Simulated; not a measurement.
**What do other settings change for rock-salt LiCl, displaced supercell (64 atoms)?**

The cell holds 64 atoms: 32 Li and 32 Cl. Its edges and angles: a = 10.074 Å, b = 10.074 Å, c = 10.074 Å, α = 90.0°, β = 90.0°, γ = 90.0°. It derives from LiCl (rock-salt), repeated 2×2×2. Rock-salt LiCl (a = 5.14 Å), 2 x 2 x 2 conventional cells, isotropic strain -2 %; every coordinate displaced by a Gaussian of 0.07 Å.

Geometry: as built.

Reference run: Kohn-Sham DFT, PBE, PAW (set soft_2), plane waves, cutoff 420 eV, Γ point, fixed occupations.

* r.m.s. force component: 0.1991 eV/Å
* pressure: 3.248 GPa
* gap (highest filled to lowest empty level): 6.503 eV
* SCF cycles: 7
* time: 8.7 s on 4 threads of Arm Neoverse V2, shared host

Variants, in no order:
A. support functions medium, spacing 0.444 Å
B. support functions medium, spacing 0.321 Å
C. support functions medium, spacing 0.37 Å
D. support functions medium

**Question.** Rank the variants by how far their forces lie from the reference's, least first.

D, B, C, A.

```tsv
variant	Δ force, r.m.s. (meV/Å)	share of r.m.s. force (%)
D. support functions medium	0.057	0.0286
B. support functions medium, spacing 0.321 Å	1.96	0.986
C. support functions medium, spacing 0.37 Å	34.9	17.5
A. support functions medium, spacing 0.444 Å	107	53.8
```

[Logs are printed without paths, hosts, clocks, repeated set-up lines and the standing remarks that a program may print on its own settings, such as how far it seeks lower states.]

[Hosts, paths, dates, database ids (printed as entryN), source tags and the programs' standing remarks are cut or masked in the printed files.]
